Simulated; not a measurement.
## BiN (built on the sites of a database entry of SbAs), mode at Γ of 228.9i cm⁻¹, pattern of space group no. 44: energy from the parent against largest atomic shift, fitted and tested on a withheld row

System: BiN (built on the sites of a database entry of SbAs), mode at Γ of 228.9i cm⁻¹, pattern of space group no. 44, 1 Bi and 1 N in the cell. Cell as run: a = 3.664, b = 3.664, c = 3.664 Å, angles 60.0, 60.0, 60.0°, 2 atoms. From the study “What BiN (built on the sites of a database entry of SbAs) distorts into”.

Method: DFT RPBE, scalar-relativistic, plane waves, PAW. Settings shared by all rows: cutoff 420 eV, 12×12×12 k-mesh, Gaussian occupations, smearing width 0.02 eV. Each path keeps the symmetry of its pattern, so a lower phase may lie along a pattern not tried. Spin-orbit coupling is left out, which can matter for the heavy elements here. A phonon run warned that its eigensolver left some bands unconverged in a pass. The starting cell was built on a prototype and not taken from a measurement, so the phase need not exist.

Results; the value marked ? is withheld:

| largest atomic shift (Å) | energy from the parent (meV/atom) |
| --- | --- |
| 0 | 0.0 |
| 0.04 | -1.1 |
| 0.08 | -4.4 |
| 0.14 | ? |
| 0.22 | -25.1 |
| 0.32 | -35.8 |
| 0.45 | -20.4 |
| 0.6 | 68.7 |

Q: Fit the rows given and predict the energy from the parent at largest atomic shift = 0.14 Å.

**Law.** Measured from the parent, where it is zero, the energy is expanded in even powers of the amplitude, as for a mode whose two signs are alike. In symbols, E = c2 u² + c4 u⁴ + c6 u⁶, with energy from the parent in meV/atom.

**Fit.** Least squares on 6 rows gives c2 = -666.351, c4 = 3329.09 and c6 = -2633.65.

| largest atomic shift (Å) | computed | fit | computed − fit |
| --- | --- | --- | --- |
| 0.04 | -1.1 | -1.06 | -0.04 |
| 0.08 | -4.4 | -4.13 | -0.27 |
| 0.22 | -25.1 | -24.75 | -0.35 |
| 0.32 | -35.8 | -36.15 | 0.35 |
| 0.45 | -20.4 | -20.29 | -0.11 |
| 0.6 | 68.7 | 68.69 | 0.01 |

The quadratic term is negative, so the parent is unstable along this mode; the fit's minimum lies at u = 0.341 Å, 36.6 meV/atom down.

**Prediction.** At largest atomic shift = 0.14 Å the law predicts -11.80 meV/atom. The computed value is -12.2 meV/atom, 0.40 below the prediction. The row lies between fitted rows, so this is an interpolation. The miss is 1.7 times the rms residual of the fit, 0.24.

Measured cost of this study's runs, whether or not they are used above (RPBE, BiN, 2 atoms, cutoff 420 eV), all on 4 threads of Arm Neoverse V1, shared host:

| run | k-mesh | q-mesh | runs | wall time |
| --- | --- | --- | --- | --- |
| SCF | 6×6×6 | – | 1 | 0.56 s |
| cell relaxation | 6×6×6 | – | 1 | 2.9 s |
| cell relaxation | 9×9×9 | – | 1 | 3.5 s |
| cell relaxation | 10×10×10 | – | 2 | 2.5 to 3.9 s each |
| cell relaxation | 12×12×12 | – | 4 | 6.7 to 97 s each |
| DFPT phonons | 12×12×12 | – | 2 | 28 s to 1.7 min each |
| DFPT phonons | 12×12×12 | 4×4×4 | 1 | 13 min |
| SCF | 12×12×12 | – | 24 | 1.5 to 9.6 s each |
| DFPT phonons and Raman tensors | 10×10×10 | – | 1 | 7 min |

[Hosts, paths, dates, database ids (printed as entryN), source tags and the programs' standing remarks are cut or masked in the printed files.]
